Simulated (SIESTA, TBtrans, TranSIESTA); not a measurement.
# 11 atomic layers of CdS(001), S-terminated, between Au(100) leads (relaxed at zero bias, lead layers held): electron transport

Which level of theory is enough for the transmission of 11 atomic layers of CdS(001), S-terminated, between Au(100) leads (relaxed at zero bias, lead layers held)? The current runs along the third cell vector; the first and last atoms are layers of the leads.

Calculated with SIESTA 5.4.2, TranSIESTA 5.4.2 and TBtrans 5.4.2; PBE, numerical atomic orbitals (DZP), PseudoDojo norm-conserving files converted to PSML; other levels are named step by step, in the first sound run; inputs show where later runs differ.

Most raw output is cut from this account.

### 1. The starting structure

The cell holds 37 atoms: 26 Au, 6 S and 5 Cd. Cell: a = 4.170 Å, b = 4.170 Å, c = 42.689 Å, α = 90.0°, β = 90.0°, γ = 90.0°. Regions: left electrode layer, 8 atoms (8 Au); scattering region, 21 atoms (10 Au, 6 S and 5 Cd); right electrode layer, 8 atoms (8 Au). The structure's axis is c.

### 2. Relaxation with the leads held

Contact distances set the coupling to the leads, so they are relaxed before any transport step; the lead layers are held so that they stay copies of the electrode cell.

File RELAX.fdf:

```
SystemLabel RELAX
NumberOfAtoms 37
NumberOfSpecies 3
%block ChemicalSpeciesLabel
  1 79 Au
  2 16 S
  3 48 Cd
%endblock ChemicalSpeciesLabel
LatticeConstant 1.0 Ang
%block LatticeVectors
  4.170000 0.000000 0.000000
  0.000000 4.170000 0.000000
  0.000000 0.000000 42.688548
%endblock LatticeVectors
AtomicCoordinatesFormat Ang
%block AtomicCoordinatesAndAtomicSpecies
  0.000000 0.000000 1.042500 1
  2.085000 2.085000 1.042500 1
  2.085000 0.000000 3.127500 1
  0.000000 2.085000 3.127500 1
  0.000000 0.000000 5.212500 1
  2.085000 2.085000 5.212500 1
  2.085000 0.000000 7.297500 1
  0.000000 2.085000 7.297500 1
  0.000000 0.000000 9.382500 1
  2.085000 2.085000 9.382500 1
  2.085000 0.000000 11.467500 1
  0.000000 2.085000 11.467500 1
  0.000000 0.000000 12.828704 2
  2.085000 0.000000 14.323318 3
  2.085000 2.085000 15.817932 2
  0.000000 2.085000 17.312546 3
  0.000000 0.000000 18.807160 2
  2.085000 0.000000 20.301774 3
  2.085000 2.085000 21.796388 2
  0.000000 2.085000 23.291002 3
  0.000000 0.000000 24.785617 2
  2.085000 0.000000 26.280231 3
  2.085000 2.085000 27.774845 2
  2.085000 0.000000 29.136048 1
  0.000000 2.085000 29.136048 1
  0.000000 0.000000 31.221048 1
  2.085000 2.085000 31.221048 1
  2.085000 0.000000 33.306048 1
  0.000000 2.085000 33.306048 1
  0.000000 0.000000 35.391048 1
  2.085000 2.085000 35.391048 1
  2.085000 0.000000 37.476048 1
  0.000000 2.085000 37.476048 1
  0.000000 0.000000 39.561048 1
  2.085000 2.085000 39.561048 1
  2.085000 0.000000 41.646048 1
  0.000000 2.085000 41.646048 1
%endblock AtomicCoordinatesAndAtomicSpecies
XC.Functional GGA
XC.Authors PBE
PAO.BasisSize DZP
PAO.EnergyShift 0.01 Ry
PAO.SplitNorm 0.15
Mesh.Cutoff 250 Ry
ElectronicTemperature 800 K
Spin non-polarized
MaxSCFIterations 70
SCF.MustConverge true
SCF.DM.Tolerance 0.001
SCF.H.Tolerance 0.01 eV
SCF.Mixer.Method Pulay
SCF.Mixer.Weight 0.05
SCF.Mixer.History 10
WriteMullikenPop 1
%block kgrid.MonkhorstPack
  4 0 0 0.0
  0 4 0 0.0
  0 0 1 0.0
%endblock kgrid.MonkhorstPack
Diag.ParallelOverK true
MD.TypeOfRun Broyden
MD.Steps 16
MD.MaxForceTol 0.08 eV/Ang
MD.MaxDispl 0.15 Ang
Geometry.Must.Converge false
WriteForces true
WriteMDXmol true
%block Geometry.Constraints
  atom [1 -- 8]
  atom [30 -- 37]
%endblock Geometry.Constraints
```

Command:

```sh
$ OMP_NUM_THREADS=1 mpirun -n 4 siesta RELAX.fdf > relax.out
```

It took 8 min on 4 MPI ranks of Arm Neoverse V2, shared host; peak memory 1.2 GiB.

The steps of the relaxation:

| step | energy less that of the first step (eV) |
| --- | --- |
| 1 | 0.0000 |
| 2 | -0.2994 |
| 3 | -0.8635 |
| 4 | -0.8125 |
| 5 | -0.9577 |
| 6 | -0.9763 |
| 7 | -1.0159 |
| 8 | -1.0257 |

The atoms that moved most (Å):

| atom | dx | dy | dz | length |
| --- | --- | --- | --- | --- |
| Au24 | 0.000 | 0.000 | 0.272 | 0.272 |
| Au11 | 0.000 | 0.000 | -0.243 | 0.243 |
| S13 | 0.000 | 0.000 | 0.211 | 0.211 |
| S23 | 0.000 | 0.000 | -0.202 | 0.202 |
| Cd14 | 0.000 | 0.000 | 0.187 | 0.187 |
| Cd22 | 0.000 | 0.000 | -0.182 | 0.182 |
| S15 | 0.000 | 0.000 | 0.131 | 0.131 |
| S21 | 0.000 | 0.000 | -0.130 | 0.130 |

The relaxed structure:

```xyz
37
Lattice="4.1700 0.0000 0.0000 0.0000 4.1700 0.0000 0.0000 0.0000 42.6885" Properties=species:S:1:pos:R:3 pbc="T T T"
Au    0.0000    0.0000    1.0425
Au    2.0850    2.0850    1.0425
Au    2.0850    0.0000    3.1275
Au    0.0000    2.0850    3.1275
Au    0.0000    0.0000    5.2125
Au    2.0850    2.0850    5.2125
Au    2.0850    0.0000    7.2975
Au    0.0000    2.0850    7.2975
Au    0.0000    0.0000    9.3157
Au    2.0850    2.0850    9.3068
Au    2.0850    0.0000   11.2249
Au    0.0000    2.0850   11.4109
S     0.0000    0.0000   13.0401
Cd    2.0850    0.0000   14.5099
S     2.0850    2.0850   15.9488
Cd    0.0000    2.0850   17.3941
S     0.0000    0.0000   18.8429
Cd    2.0850    0.0000   20.3023
S     2.0850    2.0850   21.7611
Cd    0.0000    2.0850   23.2103
S     0.0000    0.0000   24.6553
Cd    2.0850    0.0000   26.0980
S     2.0850    2.0850   27.5730
Au    2.0850    0.0000   29.4076
Au    0.0000    2.0850   29.2133
Au    0.0000    0.0000   31.3477
Au    2.0850    2.0850   31.3355
Au    2.0850    0.0000   33.3653
Au    0.0000    2.0850   33.3694
Au    0.0000    0.0000   35.3910
Au    2.0850    2.0850   35.3910
Au    2.0850    0.0000   37.4760
Au    0.0000    2.0850   37.4760
Au    0.0000    0.0000   39.5610
Au    2.0850    2.0850   39.5610
Au    2.0850    0.0000   41.6460
Au    0.0000    2.0850   41.6460
```

Numbers from this step:

| Item | Value |
| --- | --- |
| free energy | -130470.6083 eV |
| Fermi energy | -2.134 eV |
| orbitals | 667 |
| largest force component on a free atom | 0.07100 eV/Å |
| geometry steps | 9 |

The path lists 8 of the run's 9 geometries; the energy of the last one is missing from the table. From the first geometry to the last the energy changes by -1.04 eV.

### 3. The electrode

This step: PBE, numerical atomic orbitals (DZP), PseudoDojo norm-conserving files converted to PSML; periodic bulk run (SIESTA 5.4.2).

System of this step: principal layer of the lead. Symmetry: Fm-3m, No. 225, cubic system. Conventional cell: a = 4.170 Å, b = 4.170 Å, c = 4.170 Å, α = 90.00°, β = 90.00°, γ = 90.00°. Nearest to Au lie 12 Au at 2.95 Å.

The half-infinite leads enter through self-energies, which come from the Hamiltonian of one bulk principal layer. This run also gives the lead's Fermi level, to which the junction is matched.

File ELEC.fdf:

```
SystemLabel ELEC
NumberOfAtoms 8
NumberOfSpecies 3
%block ChemicalSpeciesLabel
  1 79 Au
  2 16 S
  3 48 Cd
%endblock ChemicalSpeciesLabel
LatticeConstant 1.0 Ang
%block LatticeVectors
  4.170000 0.000000 0.000000
  0.000000 4.170000 0.000000
  0.000000 0.000000 8.340000
%endblock LatticeVectors
AtomicCoordinatesFormat Ang
%block AtomicCoordinatesAndAtomicSpecies
  0.000000 0.000000 1.042500 1
  2.085000 2.085000 1.042500 1
  2.085000 0.000000 3.127500 1
  0.000000 2.085000 3.127500 1
  0.000000 0.000000 5.212500 1
  2.085000 2.085000 5.212500 1
  2.085000 0.000000 7.297500 1
  0.000000 2.085000 7.297500 1
%endblock AtomicCoordinatesAndAtomicSpecies
XC.Functional GGA
XC.Authors PBE
PAO.BasisSize DZP
PAO.EnergyShift 0.01 Ry
PAO.SplitNorm 0.15
Mesh.Cutoff 300 Ry
ElectronicTemperature 300 K
Spin non-polarized
MaxSCFIterations 200
SCF.MustConverge true
SCF.DM.Tolerance 0.0001
SCF.H.Tolerance 0.001 eV
SCF.Mixer.Method Pulay
SCF.Mixer.Weight 0.05
SCF.Mixer.History 10
WriteMullikenPop 1
%block kgrid.MonkhorstPack
  6 0 0 0.0
  0 6 0 0.0
  0 0 12 0.0
%endblock kgrid.MonkhorstPack
Diag.ParallelOverK true
TS.HS.Save true
TS.DE.Save true
```

Command:

```sh
$ OMP_NUM_THREADS=1 mpirun -n 4 siesta ELEC.fdf > dzp.lead.out
```

Elapsed: 17 s, on 4 MPI ranks; peak memory 0.79 GiB.

This step gave:

* free energy: -32251.8585 eV
* Fermi energy: -1.556 eV
* orbitals: 152
* largest coupling past the next principal layer: 0 eV

SIESTA lists orbital radii in bohr. The longest on the lead's atoms, 6.13 bohr, is 3.24 Å, so two such orbitals overlap up to 6.49 Å; the nearest atoms of layers two apart are 10.63 Å apart. The projectors of the pseudopotentials let the Hamiltonian reach a little farther than the overlap.

The open system couples each principal layer to its neighbours alone. The stored Hamiltonian has no element past the next layer.

### 4. Self-consistent junction, 0 V

This step: PBE, numerical atomic orbitals (DZP), PseudoDojo norm-conserving files converted to PSML; open system by non-equilibrium Green functions (TranSIESTA 5.4.2).

System of this step: 11 atomic layers of CdS(001), S-terminated, between Au(100) leads as built, then relaxed. The cell holds 37 atoms: 26 Au, 6 S and 5 Cd. Cell: a = 4.170 Å, b = 4.170 Å, c = 42.689 Å, α = 90.0°, β = 90.0°, γ = 90.0°. Regions: left electrode layer, 8 atoms (8 Au); scattering region, 21 atoms (10 Au, 6 S and 5 Cd); right electrode layer, 8 atoms (8 Au). The structure's axis is c.

The scattering region is made self-consistent with the leads attached; the density comes from a contour in the complex plane, and the charge is free to flow in or out.

File DEV.fdf:

```
SystemLabel DEV
NumberOfAtoms 37
NumberOfSpecies 3
%block ChemicalSpeciesLabel
  1 79 Au
  2 16 S
  3 48 Cd
%endblock ChemicalSpeciesLabel
LatticeConstant 1.0 Ang
%block LatticeVectors
  4.170000 0.000000 0.000000
  0.000000 4.170000 0.000000
  0.000000 0.000000 42.688548
%endblock LatticeVectors
AtomicCoordinatesFormat Ang
%block AtomicCoordinatesAndAtomicSpecies
  0.000000 0.000000 1.042500 1
  2.085000 2.085000 1.042500 1
  2.085000 0.000000 3.127500 1
  0.000000 2.085000 3.127500 1
  0.000000 0.000000 5.212500 1
  2.085000 2.085000 5.212500 1
  2.085000 0.000000 7.297500 1
  0.000000 2.085000 7.297500 1
  0.000000 -0.000000 9.315705 1
  2.085000 2.085000 9.306811 1
  2.085000 0.000000 11.224932 1
  0.000000 2.085000 11.410856 1
  0.000000 0.000000 13.040058 2
  2.085000 -0.000000 14.509921 3
  2.085000 2.085000 15.948758 2
  0.000000 2.085000 17.394057 3
  0.000000 0.000000 18.842870 2
  2.085000 0.000000 20.302286 3
  2.085000 2.085000 21.761109 2
  -0.000000 2.085000 23.210321 3
  -0.000000 -0.000000 24.655261 2
  2.085000 0.000000 26.098047 3
  2.085000 2.085000 27.572979 2
  2.085000 0.000000 29.407642 1
  0.000000 2.085000 29.213311 1
  -0.000000 0.000000 31.347701 1
  2.085000 2.085000 31.335503 1
  2.085000 -0.000000 33.365345 1
  -0.000000 2.085000 33.369387 1
  0.000000 0.000000 35.391048 1
  2.085000 2.085000 35.391048 1
  2.085000 0.000000 37.476048 1
  0.000000 2.085000 37.476048 1
  0.000000 0.000000 39.561048 1
  2.085000 2.085000 39.561048 1
  2.085000 0.000000 41.646048 1
  0.000000 2.085000 41.646048 1
%endblock AtomicCoordinatesAndAtomicSpecies
XC.Functional GGA
XC.Authors PBE
PAO.BasisSize DZP
PAO.EnergyShift 0.01 Ry
PAO.SplitNorm 0.15
Mesh.Cutoff 300 Ry
ElectronicTemperature 300 K
Spin non-polarized
MaxSCFIterations 200
SCF.MustConverge true
SCF.DM.Tolerance 0.002
SCF.H.Tolerance 0.03 eV
TS.SCF.DM.Tolerance 0.0001
TS.SCF.H.Tolerance 2.205e-04 Ry
SCF.Mixer.Method Pulay
SCF.Mixer.Weight 0.05
SCF.Mixer.History 10
WriteMullikenPop 1
%block kgrid.MonkhorstPack
  6 0 0 0.0
  0 6 0 0.0
  0 0 2 0.0
%endblock kgrid.MonkhorstPack
%block TS.Elecs
  Left
  Right
%endblock TS.Elecs
%block TS.Elec.Left
  HS ELEC.TSHS
  DM-init bulk
  chemical-potential Left
  semi-inf-direction -A3
  electrode-position 1
  bulk true
  Eta 0.0001 eV
  Out-of-core true
  tbt.Out-of-core false
%endblock TS.Elec.Left
%block TS.Elec.Right
  HS ELEC.TSHS
  DM-init bulk
  chemical-potential Right
  semi-inf-direction +A3
  electrode-position end -1
  bulk true
  Eta 0.0001 eV
  Out-of-core true
  tbt.Out-of-core false
%endblock TS.Elec.Right
%block TS.ChemPots
  Left
  Right
%endblock TS.ChemPots
%block TS.ChemPot.Left
  mu V/2
  contour.eq
    begin
      C-Left
      T-Left
    end
%endblock TS.ChemPot.Left
%block TS.Contour.C-Left
  part circle
  from -130.0 eV + V/2 to -10 kT + V/2
  points 40
  method g-legendre
%endblock TS.Contour.C-Left
%block TS.Contour.T-Left
  part tail
  from prev to inf
  points 10
  method g-fermi
%endblock TS.Contour.T-Left
%block TS.ChemPot.Right
  mu -V/2
  contour.eq
    begin
      C-Right
      T-Right
    end
%endblock TS.ChemPot.Right
%block TS.Contour.C-Right
  part circle
  from -130.0 eV - V/2 to -10 kT - V/2
  points 40
  method g-legendre
%endblock TS.Contour.C-Right
%block TS.Contour.T-Right
  part tail
  from prev to inf
  points 10
  method g-fermi
%endblock TS.Contour.T-Right
TS.Elecs.Neglect.Principal true
TS.Contours.Eq.Pole 2.5 eV
%block TS.Contours.nEq
  neq
%endblock TS.Contours.nEq
%block TS.Contour.nEq.neq
  part line
  from -|V|/2 - 5 kT to |V|/2 + 5 kT
  delta 0.02 eV
  method mid-rule
%endblock TS.Contour.nEq.neq
Diag.ParallelOverK true
SaveElectrostaticPotential true
DM.UseSaveDM true
SolutionMethod transiesta
TS.Voltage 0 eV
TS.SCF.dQ.Converge false
TS.Contours.nEq.Eta 0.005 eV
```

Command:

```sh
$ OMP_NUM_THREADS=1 mpirun -n 4 siesta DEV.fdf > dzp.scf0.out
```

The job ended after 8.1 min (4 MPI ranks; peak memory 1.3 GiB).

Numbers from this step:

| Item | Value |
| --- | --- |
| orbitals | 667 |
| excess charge of the open region | 0.0663 e |

The open region is not held to a fixed charge; it ends 0.066 electron over neutrality, which can shift levels.

### 5. Transmission at zero bias

This step: PBE, numerical atomic orbitals (DZP), PseudoDojo norm-conserving files converted to PSML; open system by non-equilibrium Green functions (TBtrans 5.4.2).

T(E) comes from the Green function of the saved Hamiltonian with both leads attached, energy by energy.

File TBT.fdf:

```
TS.Voltage 0 eV
%block TBT.k
  12 0 0 0.0
  0 12 0 0.0
  0 0 1 0.0
%endblock TBT.k
%block TBT.Contour.line
  from -0.62 eV to 0.62 eV
  delta 0.04 eV
  method mid-rule
%endblock TBT.Contour.line
TBT.T.Bulk true
TBT.DOS.Gf true
TBT.T.Eig 0
TBT.Elecs.Eta 0.0001 eV
%include DEV.fdf
```

Command:

```sh
$ OMP_NUM_THREADS=1 mpirun -n 4 tbtrans TBT.fdf > dzp.tbt0.out
```

The job ended after 3.3 min (4 MPI ranks; peak memory 0.22 GiB).

Numbers from this step:

```
transmission at the Fermi level : 0.002457
open channels of the lead       : 1.923
conductance                     : 0.002485 G₀
conductance per area            : 1.11e12 S/m²
thermopower                     : -15.61 μV/K
```

One spin. Transmission against energy, zero at the Fermi level:

energy (eV), transmission and a bar:
```
   -0.600     0.0018 
   -0.560     0.0018 
   -0.520     0.0017 
   -0.480     0.0016 
   -0.440     0.0016 
   -0.400     0.0016 
   -0.360     0.0016 
   -0.320     0.0016 
   -0.280     0.0017 
   -0.240     0.0017 
   -0.200     0.0018 
   -0.160     0.0019 
   -0.120     0.0020 #
   -0.080     0.0021 #
   -0.040     0.0023 #
    0.000     0.0025 #
    0.040     0.0027 ##
    0.080     0.0030 ##
    0.120     0.0033 ###
    0.160     0.0037 ###
    0.200     0.0041 ####
    0.240     0.0047 #####
    0.280     0.0054 ######
    0.320     0.0063 #######
    0.360     0.0074 #########
    0.400     0.0087 ###########
    0.440     0.0104 #############
    0.480     0.0124 ################
    0.520     0.0148 ####################
    0.560     0.0178 #########################
    0.600     0.0214 ##############################
```

At the mean Fermi level; k in fractions of b1, b2. Transmission by k, the first 40 of 74 rows:

| k1 | k2 | weight | t |
| --- | --- | --- | --- |
| -0.4167 | 0 | 0.01389 | 0.001214 |
| -0.3333 | 0 | 0.01389 | 0.001193 |
| -0.25 | 0 | 0.01389 | 0.001561 |
| -0.1667 | 0 | 0.01389 | 0.001182 |
| -0.08333 | 0 | 0.01389 | 0.03207 |
| 0 | 0 | 0.006944 | 0.1739 |
| 0.5 | 0 | 0.006944 | 0.001467 |
| -0.4167 | 0.08333 | 0.01389 | 3.57e-4 |
| -0.3333 | 0.08333 | 0.01389 | 3.25e-4 |
| -0.25 | 0.08333 | 0.01389 | 4.84e-4 |
| -0.1667 | 0.08333 | 0.01389 | 9.27e-5 |
| -0.08333 | 0.08333 | 0.01389 | 0.004112 |
| 0 | 0.08333 | 0.01389 | 0.03175 |
| 0.08333 | 0.08333 | 0.01389 | 0.004112 |
| 0.1667 | 0.08333 | 0.01389 | 9.27e-5 |
| 0.25 | 0.08333 | 0.01389 | 4.84e-4 |
| 0.3333 | 0.08333 | 0.01389 | 3.25e-4 |
| 0.4167 | 0.08333 | 0.01389 | 3.57e-4 |
| 0.5 | 0.08333 | 0.01389 | 3.84e-4 |
| -0.4167 | 0.1667 | 0.01389 | 3.91e-6 |
| -0.3333 | 0.1667 | 0.01389 | 5.60e-6 |
| -0.25 | 0.1667 | 0.01389 | 1.03e-5 |
| -0.1667 | 0.1667 | 0.01389 | 1.45e-5 |
| -0.08333 | 0.1667 | 0.01389 | 9.56e-5 |
| 0 | 0.1667 | 0.01389 | 0.001333 |
| 0.08333 | 0.1667 | 0.01389 | 9.56e-5 |
| 0.1667 | 0.1667 | 0.01389 | 1.45e-5 |
| 0.25 | 0.1667 | 0.01389 | 1.03e-5 |
| 0.3333 | 0.1667 | 0.01389 | 5.60e-6 |
| 0.4167 | 0.1667 | 0.01389 | 3.91e-6 |
| 0.5 | 0.1667 | 0.01389 | 2.07e-6 |
| -0.4167 | 0.25 | 0.01389 | 1.25e-6 |
| -0.3333 | 0.25 | 0.01389 | 1.15e-6 |
| -0.25 | 0.25 | 0.01389 | 6.04e-7 |
| -0.1667 | 0.25 | 0.01389 | 1.08e-5 |
| -0.08333 | 0.25 | 0.01389 | 4.80e-4 |
| 0 | 0.25 | 0.01389 | 0.001541 |
| 0.08333 | 0.25 | 0.01389 | 4.80e-4 |
| 0.1667 | 0.25 | 0.01389 | 1.08e-5 |
| 0.25 | 0.25 | 0.01389 | 6.04e-7 |

Mulliken DOS an atom, one spin over height of the atomic layer and energy from the Fermi level.

Ten even steps from '0' (0.002 states/eV) to '9' (0.501 states/eV), each cell a mean:
```
2210000000001222
2210000000001222
2210000000001222
2210000000001234
2210000000001223
2210000000001222
2210000000001222
2210000000001222
2210000000001222
2210000000001222
3220000000002222
3220000000002222
2220000000002222
2220000000002222
2220000000002223
2220000000002223
2220000000002222
2220000000002222
2220000000002222
2230000000003222
2470000000007422
2470000000009522
```
Columns: height of the atomic layer (Å) from 9.31 to 33.4 (not evenly spaced); rows upwards: energy from the Fermi level (eV) from -0.6 to 0.6.

One spin. The open channels of the lead by energy, zero at the Fermi level:

energy (eV), open channels of the lead and a bar from the least value:
```
   -0.600       1.70 
   -0.560       1.70 
   -0.520       1.76 ######
   -0.480       1.76 ######
   -0.440       1.78 #########
   -0.400       1.78 #########
   -0.360       1.78 #########
   -0.320       1.76 ######
   -0.280       1.81 ############
   -0.240       1.81 ############
   -0.200       1.81 ############
   -0.160       1.81 ############
   -0.120       1.87 ##################
   -0.080       1.92 ########################
   -0.040       1.92 ########################
    0.000       1.92 ########################
    0.040       1.92 ########################
    0.080       1.87 ##################
    0.120       1.87 ##################
    0.160       1.92 ########################
    0.200       1.92 ########################
    0.240       1.92 ########################
    0.280       1.92 ########################
    0.320       1.98 ##############################
    0.360       1.98 ##############################
    0.400       1.98 ##############################
    0.440       1.98 ##############################
    0.480       1.92 ########################
    0.520       1.92 ########################
    0.560       1.98 ##############################
    0.600       1.98 ##############################
```

One spin; device region. Density of states, device against energy, zero at the Fermi level; read off at these points:

| energy (eV) | density of states, device (states/eV) |
| --- | --- |
| -0.600 | 2.78 |
| -0.560 | 3.11 |
| -0.520 | 2.16 |
| -0.480 | 1.79 |
| -0.440 | 1.71 |
| -0.400 | 1.66 |
| -0.360 | 1.64 |
| -0.320 | 1.64 |
| -0.280 | 1.61 |
| -0.240 | 1.91 |
| -0.200 | 1.78 |
| -0.160 | 1.69 |
| -0.120 | 1.65 |
| -0.080 | 1.68 |
| -0.040 | 1.71 |
| 0.000 | 1.75 |
| 0.040 | 1.82 |
| 0.080 | 1.57 |
| 0.120 | 1.55 |
| 0.160 | 1.55 |
| 0.200 | 1.56 |
| 0.240 | 1.56 |
| 0.280 | 1.56 |
| 0.320 | 1.63 |
| 0.360 | 1.71 |
| 0.400 | 1.80 |
| 0.440 | 1.93 |
| 0.480 | 1.55 |
| 0.520 | 1.57 |
| 0.560 | 1.60 |
| 0.600 | 1.64 |

The conductance is 0.00248 G0. The thermopower is negative, since T(E) rises through the Fermi level. A single transverse k-point gives 49 % of T at the Fermi level, so the value hangs on the mesh. By hand: With G0 = 2e²/h = 77.48 µS, G = 0.00248 × 77.48 µS = 0.193 µS, a resistance of 5.19 MΩ a cell. Mott's formula S = −(π²k²T/3e) d ln T/dE has the factor 7.33 µV/K × eV at 300 K; T(−0.05 eV) = 0.002231 and T(+0.05 eV) = 0.002749 give a slope of 2.09 per eV and S ≈ -15.3 µV/K, against -15.6 from the full integral. Per area that is a resistance of 0.903 Ω µm². The largest transmission lies at normal incidence, 0.17.

### 6. The junction at zero bias, case periodic cell

This step: PBE, numerical atomic orbitals (DZP), PseudoDojo norm-conserving files converted to PSML; periodic run of the junction (SIESTA 5.4.2).

Changed here: periodic cell. A periodic run needs no contour and no self-energies in its cycle; at zero bias it agrees with the open one where the leads screen well.

DEV.fdf, as its differences from that of step 4:

```diff
@@ -64,6 +64,4 @@
 SCF.MustConverge true
-SCF.DM.Tolerance 0.002
-SCF.H.Tolerance 0.03 eV
-TS.SCF.DM.Tolerance 0.0001
-TS.SCF.H.Tolerance 2.205e-04 Ry
+SCF.DM.Tolerance 0.0001
+SCF.H.Tolerance 0.001 eV
 SCF.Mixer.Method Pulay
@@ -161,5 +159,3 @@
 DM.UseSaveDM true
-SolutionMethod transiesta
-TS.Voltage 0 eV
-TS.SCF.dQ.Converge false
-TS.Contours.nEq.Eta 0.005 eV
+SolutionMethod diagon
+TS.HS.Save true
```

Command:

```sh
$ OMP_NUM_THREADS=1 mpirun -n 4 siesta DEV.fdf > periodic.scf0.out
```

The job ended after 6.8 min (4 MPI ranks; peak memory 1.3 GiB).

Counted from each run's Fermi level, the end layer's on-site energies lie 0.015 eV from those of the bulk electrode, a small step on average.

[end of part 1 of 2]

[Logs are printed without paths, hosts, clocks, repeated set-up lines and the standing remarks that a program may print on its own settings, such as how far it seeks lower states.]

[Hosts, paths, dates, database ids (printed as entryN), source tags and the programs' standing remarks are cut or masked in the printed files.]
